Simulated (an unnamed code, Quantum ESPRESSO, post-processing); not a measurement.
# Ga2SSe, 1 layer: response to a perpendicular field, part 5 of 6

Aim: how Ga2SSe, 1 layer screens a field along its normal, and what the field does to its bands.

Quantum ESPRESSO 7.5; plane-wave DFT, RPBE, GBRV ultrasoft pseudopotentials made under PBE; geometry and cross-check by the unnamed code with PAW datasets.

So far. Step 13 (Band structure: field 0.3 V/Å): Upper empty bands that drop with the field can be states of the vacuum, held by the sawtooth; they depend on the cell's width. Step 13 (Band structure: field 0.3 V/Å): Along this path the valence top lies between K and Γ and the conduction bottom at Γ.

## (14) Valence density

plot_num = 0 writes the valence density.

f0.rho.in

```
&inputpp
  prefix = 'f0'
  outdir = './out'
  filplot = 'f0.rho.dat'
  plot_num = 0
/
```

Command:

```bash
$ OMP_NUM_THREADS=1 mpirun -n 4 pp.x -in f0.rho.in > f0.rho.out
```

Numbers of over 12 decimals in the logs are rounded to 6 here.

Log:

```text
[banner, memory and clock lines left out]
Program POST-PROC v.7.5 starts

          URL

     ./out/f0.save/

     IMPORTANT: XC functional enforced from input :
     Exchange-correlation= RPBE
                           (   1   4  44   4   0   0   0)
     Any further DFT definition will be discarded
     Please, verify this is what you really want

     negative rho (up, down):  4.521E-04 0.000E+00

     Adding external electric field

     Computed dipole along edir(3) :
        Dipole               -0.0346 Ry au,         -0.0880 Debye
        Dipole field         -0.0003 Ry au,

        Potential amp.        0.0195 Ry
        Total length         38.9671 bohr

     Calling punch_plot, plot_num =   0
     Writing data to file  f0.rho.dat
     Message from routine chdens:
     namelist plot not found or invalid, exiting

Note: The following floating-point exceptions are signalling: IEEE_UNDERFLOW_FLAG
Note: The following floating-point exceptions are signalling: IEEE_UNDERFLOW_FLAG
```

Hardware: 4 MPI ranks of Arm Neoverse N1, shared host.

This step gave:

| Property | Result |
| --- | --- |
| electrons by integration | 50.00 e |

Mean over planes. Valence density, planar mean against z:

z (Å), valence density, planar mean (e/Å³) and a bar:
```
        5       0.00 
        6       0.00 
        7       0.03 
        8       0.26 ####
        9       0.43 ######
       10       0.77 ###########
       11       0.10 #
       12       2.16 ##############################
       13       0.39 #####
       14       0.14 ##
       15       0.01 
       16       0.00 
       17       0.00
```

Valence density in the ca plane at fractional y = 0.667, with atoms of Se and S within 0.2 Å of it. It is the smooth field of the valence electrons, not physical close to the nuclei.

Ten steps, logarithmic in the rise over the least value, from '0' (0.0 e/Å³) to '9' (1.6 e/Å³), each cell a mean:
```
00000011234555554445555543210000000000000000
00000001234455554445555432110000000000000000
00000012345555544444555543210000000000000000
00000023567766543334567765421000000000000000
00000135688886533234578887632000000000000000
00000136887787532224688888742100000000000000
00000136879887532224688889752100000000000000
00000135787787532224688888742100000000000000
00000124678876543234578887531000000000000000
00000013466666543334566665321000000000000000
```
Columns run along c (16.0 Å, from fractional 0.22 to 0.96 of the cell), rows up along a (3.7 Å). Atoms in or near the plane, at fractional coordinates: Se at (0.39, 0.33), S at (0.61, 0.33).

The density integrates to 50.000 electrons, as the 50 of the input ask.

## (15) Valence density

f2.rho.in

```
&inputpp
  prefix = 'f2'
  outdir = './out'
  filplot = 'f2.rho.dat'
  plot_num = 0
/
```

Command:

```bash
$ OMP_NUM_THREADS=1 mpirun -n 4 pp.x -in f2.rho.in > f2.rho.out
```

Hardware: 4 MPI ranks.

## (16) Charge moved by a field of 0.2 V/Å

Read from the output:

| Property | Result |
| --- | --- |
| largest charge moved across a plane | 0.001112 e/Å² |
| dipole step | -1.308 eV |

The planar mean oscillates, so the rows of the table below give means over windows of 1 Å about each position, cut where the curve ends. Its maxima inside the range that stand out by 2 % of the span (Å: e/Å³): 7.4: 7.2e-4, 10.4: 1.5e-4, 12.2: 2.6e-4. Its minima: 9.5: -2.9e-4, 11.3: -1.6e-4, 14.1: -7.2e-4.

Planar mean against z; means over each step:

```csv
z (Å),planar mean (e/Å³)
2,3.6e-8
3,3.0e-7
4,2.6e-6
5,2.1e-5
6,1.3e-4
7,5.4e-4
8,3.7e-4
9,-1.4e-5
10,-5.8e-5
11,-3.9e-5
12,1.3e-4
13,-1.7e-4
14,-6.0e-4
15,-2.6e-4
16,-4.1e-5
17,-4.5e-6
18,-4.1e-7
19,-3.6e-8
```

The running integral, electrons below z oscillates, so the rows of the table below give means over windows of 1 Å about each position, cut where the curve ends. Its maxima inside the range that stand out by 2 % of the span (Å: e/Å²): 8.9: 0.00111, 10.9: 0.00101, 12.5: 0.00108. Its minima: 10.1: 9.4e-4, 11.5: 9.4e-4.

Running integral, electrons below z against z; means over each step:

| z (Å) | running integral, electrons below z (e/Å²) |
| --- | --- |
| 2 | 1.9e-8 |
| 3 | 1.6e-7 |
| 4 | 1.4e-6 |
| 5 | 1.1e-5 |
| 6 | 7.8e-5 |
| 7 | 4.1e-4 |
| 8 | 9.4e-4 |
| 9 | 0.00109 |
| 10 | 9.7e-4 |
| 11 | 9.9e-4 |
| 12 | 0.00100 |
| 13 | 0.00101 |
| 14 | 5.9e-4 |
| 15 | 1.3e-4 |
| 16 | 1.7e-5 |
| 17 | 1.6e-6 |
| 18 | 1.5e-7 |
| 19 | 1.3e-8 |

## (17) Polarisability from the dipole between 0 and 0.1 V/A

This step gave:

```
change of slope in the vacuum : 0.10000 eV/Å
polarisability a cell         : 6.242 Å³
sheet polarisability 4πα/A    : 6.540 Å
```

Table of change of the potential energy, second field less first by z:

| z (Å) | change of the potential energy, second field less first (eV) |
| --- | --- |
| 0 | -0.369 |
| 1 | -0.643 |
| 2 | -0.543 |
| 3 | -0.443 |
| 4 | -0.343 |
| 5 | -0.243 |
| 6 | -0.146 |
| 7 | -0.0607 |
| 8 | -0.0213 |
| 9 | -0.0160 |
| 10 | -0.00994 |
| 11 | 0.00124 |
| 12 | 0.0139 |
| 13 | 0.0190 |
| 14 | 0.0391 |
| 15 | 0.109 |
| 16 | 0.204 |
| 17 | 0.303 |
| 18 | 0.403 |
| 19 | 0.503 |
| 20 | 0.603 |
| 21 | 0.417 |

## (18) Dipole against field

Table of dipole along the normal, dipole moment by applied field:

| applied field (V/Å) | dipole along the normal, dipole moment (e·Å) |
| --- | --- |
| 0.000 | -0.0183 |
| 0.100 | 0.0250 |
| 0.200 | 0.0684 |
| 0.300 | 0.112 |

## (19) Cross-check with the unnamed code: field 0.1 V/Å

A second code with its own PAW datasets, on the same atoms.

Level of this step: plane-wave DFT, PBE, unnamed-code PAW (unnamed code).

input.yaml

```yaml
crystal:
  lattice:
    - [3.7213867805, 0.0, 0.0]
    - [-1.8606933902, 3.2228154892, 0.0]
    - [0.0, 0.0, 21.4796752986]
  atoms:
    - { symbol: Se, position: [0.3333333333, 0.6666666667, 0.3921575105] }
    - { symbol: Ga, position: [0.0, 0.0, 0.448568821] }
    - { symbol: Ga, position: [0.0, 0.0, 0.5635301605] }
    - { symbol: S, position: [0.3333333333, 0.6666666667, 0.6120063379] }
kpoints:
  mp_grid: { grid: [12, 12, 1] }
hamiltonian:
  xc: pbe
scf:
  occupations: { method: fermi_dirac, width: 0.054 }
  convergence: { dr2_threshold: 1.0e-09 }
efield:
  axis: 3
  dipole_correction: true
  ramp_position: 0.97
  ramp_width: 0.04
  amplitude: 0.1
output:
  write_potential: true
  write_density: true
  volumetric_format: npy
```

Command:

```bash
$ dft run input.yaml --threads 4 --pin off --max-ram 8192MiB --backend cpu --events-out ev --progress --plain --runs-dir out
```

Log:

```text
[...]
Crystal: 4 atoms, lattice volume = 257.613 Å³
Basis set: ecut = 420 eV, 5063 PW (Γ)
Bands: 29, of which v1, the nominal top of the filled ones, is band 24 counted from 1 (23 counted from 0)
Symmetry: 6 space group operations
[...]
k-points: 19 of 144 (time reversal used)
[...]
SCF iter   1: F=—  HF=-13940.018777 eV  |F-HF|=—  |Δ(HF+E_count)|=         —  Δρ=2.24e-2  dr2=1.57e0  ethr=3.10e-3  p=0.046 e·Å  D=3.23e-2 V/Å  ΔV_dip=-0.69 eV  dr2_dipole=8.72e-3  V_vac-E_F(+/−)=6.28/4.98 eV  ⟨swp⟩=7.5  Hψ=2825  notcnv=0
[...]
SCF iter  12: F=-13939.639502 eV  HF=-13939.639502 eV  |F-HF|=5.68e-10  |Δ(HF+E_count)|=   1.59e-9  Δρ=4.14e-7  dr2=3.90e-10  ethr=2.08e-12  p=0.026 e·Å  D=1.80e-2 V/Å  ΔV_dip=-0.39 eV  dr2_dipole=2.15e-11  V_vac-E_F(+/−)=5.67/4.06 eV  ⟨swp⟩=7.1  Hψ=2256  notcnv=0
SCF 1 converged in 12 iterations: F = -13939.639502 eV  dr2 = 3.90e-10
[...]
WARN: The output density's exchange-correlation potential varies sharply where the density is thin. Do not read a vacuum level from v_tot or v_xc, or from such a field of the output density. On a cell that repeats whose density bears no net charge and no dipole along the vacuum's axis use v_es (v_loc + v_h of the components); under efield.dipole_correction with no amplitude use v_es + v_field, which holds any externa [...]
SCF converged after 12 iterations
Free energy (F): -13939.639502 eV
[...]
Internal energy: -13939.639502 eV  (E = F + TS)
E sigma→0 (E₀):  -13939.639502 eV
Fermi energy:    -0.549545 eV
Dipole field:    D = 0.017994 V/Å  (p = 0.025617 e·Å, saw-weighted, corrected)
Work function:   not extracted (applied field tilts the vacuum); planar V_es + V_field profile in the machine report
[...]
--- Band table (eV; the first three rows and the last of 19) ---
  k-point 0: bands = [... 20 lower, -2.7832, -1.8960, -1.8960, -1.7523, 0.3826, 1.5582, 3.3058, 3.3058, ... 1 higher]
  k-point 1: bands = [... 20 lower, -2.8771, -2.4773, -2.0121, -1.6706, 0.7998, 1.9778, 2.9843, 3.4361, ... 1 higher]
  k-point 2: bands = [... 20 lower, -3.4066, -3.1147, -2.2986, -1.6514, 1.3692, 1.9339, 3.2095, 3.7150, ... 1 higher]
  k-point 18: bands = [... 20 lower, -5.1111, -3.7563, -3.0904, -3.0742, 1.0538, 1.8415, 3.1722, 4.0372, ... 1 higher]
```

Wall time 9.1 s (4 threads); peak memory 0.6 GiB; 35 s of CPU time.

This step gave:

```
free energy             : -13939.6395 eV
Fermi energy            : -0.5495 eV
gap by band count       : 2.023 eV
dipole along the normal : 0.02562 e·Å
```

At 0.1 V/Å the unnamed code's dipole is 0.0256 e Å against 0.0250 from pw.x, under another functional.

## (20) Cross-check with the unnamed code: field -0.1 V/Å

input.yaml is the input of step 19 with these lines changed:

```diff
@@ -22,3 +22,3 @@
   ramp_width: 0.04
-  amplitude: 0.1
+  amplitude: -0.1
 output:
```

Log:

```text
[...]
Crystal: 4 atoms, lattice volume = 257.613 Å³
Basis set: ecut = 420 eV, 5063 PW (Γ)
Bands: 29, of which v1, the nominal top of the filled ones, is band 24 counted from 1 (23 counted from 0)
Symmetry: 6 space group operations
[...]
k-points: 19 of 144 (time reversal used)
[...]
k-point 0: bands = [... 20 lower, -2.8464, -1.8872, -1.8872, -1.7828, 0.3507, 1.5460, 3.2723, 3.2723, ... 1 higher]
  k-point 1: bands = [... 20 lower, -2.9401, -2.4655, -2.0035, -1.7008, 0.7647, 1.9675, 2.9565, 3.4031, ... 1 higher]
  k-point 2: bands = [... 20 lower, -3.3984, -3.1773, -2.2904, -1.6797, 1.3300, 1.9206, 3.1851, 3.6840, ... 1 higher]
  k-point 18: bands = [... 20 lower, -5.1141, -3.7962, -3.1059, -3.1001, 1.0311, 1.8171, 3.1505, 4.0112, ... 1 higher]
[key lines of the parts left out:]
SCF converged after 12 iterations
Free energy (F): -13939.643073 eV
Fermi energy:    -0.579969 eV
Dipole field:    D = -0.043062 V/Å  (p = -0.061306 e·Å, saw-weighted, corrected)
```

Wall time 8.9 s (4 threads); peak memory 0.59 GiB.

Read from the output:

| Property | Result |
| --- | --- |
| free energy | -13939.6431 eV |
| Fermi energy | -0.5800 eV |
| gap by band count | 2.020 eV |
| dipole along the normal | -0.06131 e·Å |

## (21) Dipole against field, the unnamed code

The dipole along the normal, dipole moment by applied field:

```csv
applied field (V/Å),"dipole along the normal, dipole moment (e·Å)"
-0.1000,-0.0613
0.0000,-0.0178
0.1000,0.0256
```

(Continued in part 6 of 6.)

[Logs are printed without paths, hosts, clocks, repeated set-up lines and the standing remarks that a program may print on its own settings, such as how far it seeks lower states.]

[Hosts, paths, dates, database ids (printed as entryN), source tags and the programs' standing remarks are cut or masked in the printed files.]

[Maps of the electrostatic potential energy from the unnamed code leave out the sawtooth potential of an applied field or a dipole correction, so their vacuum need not be flat; planar profiles and work functions include it.]
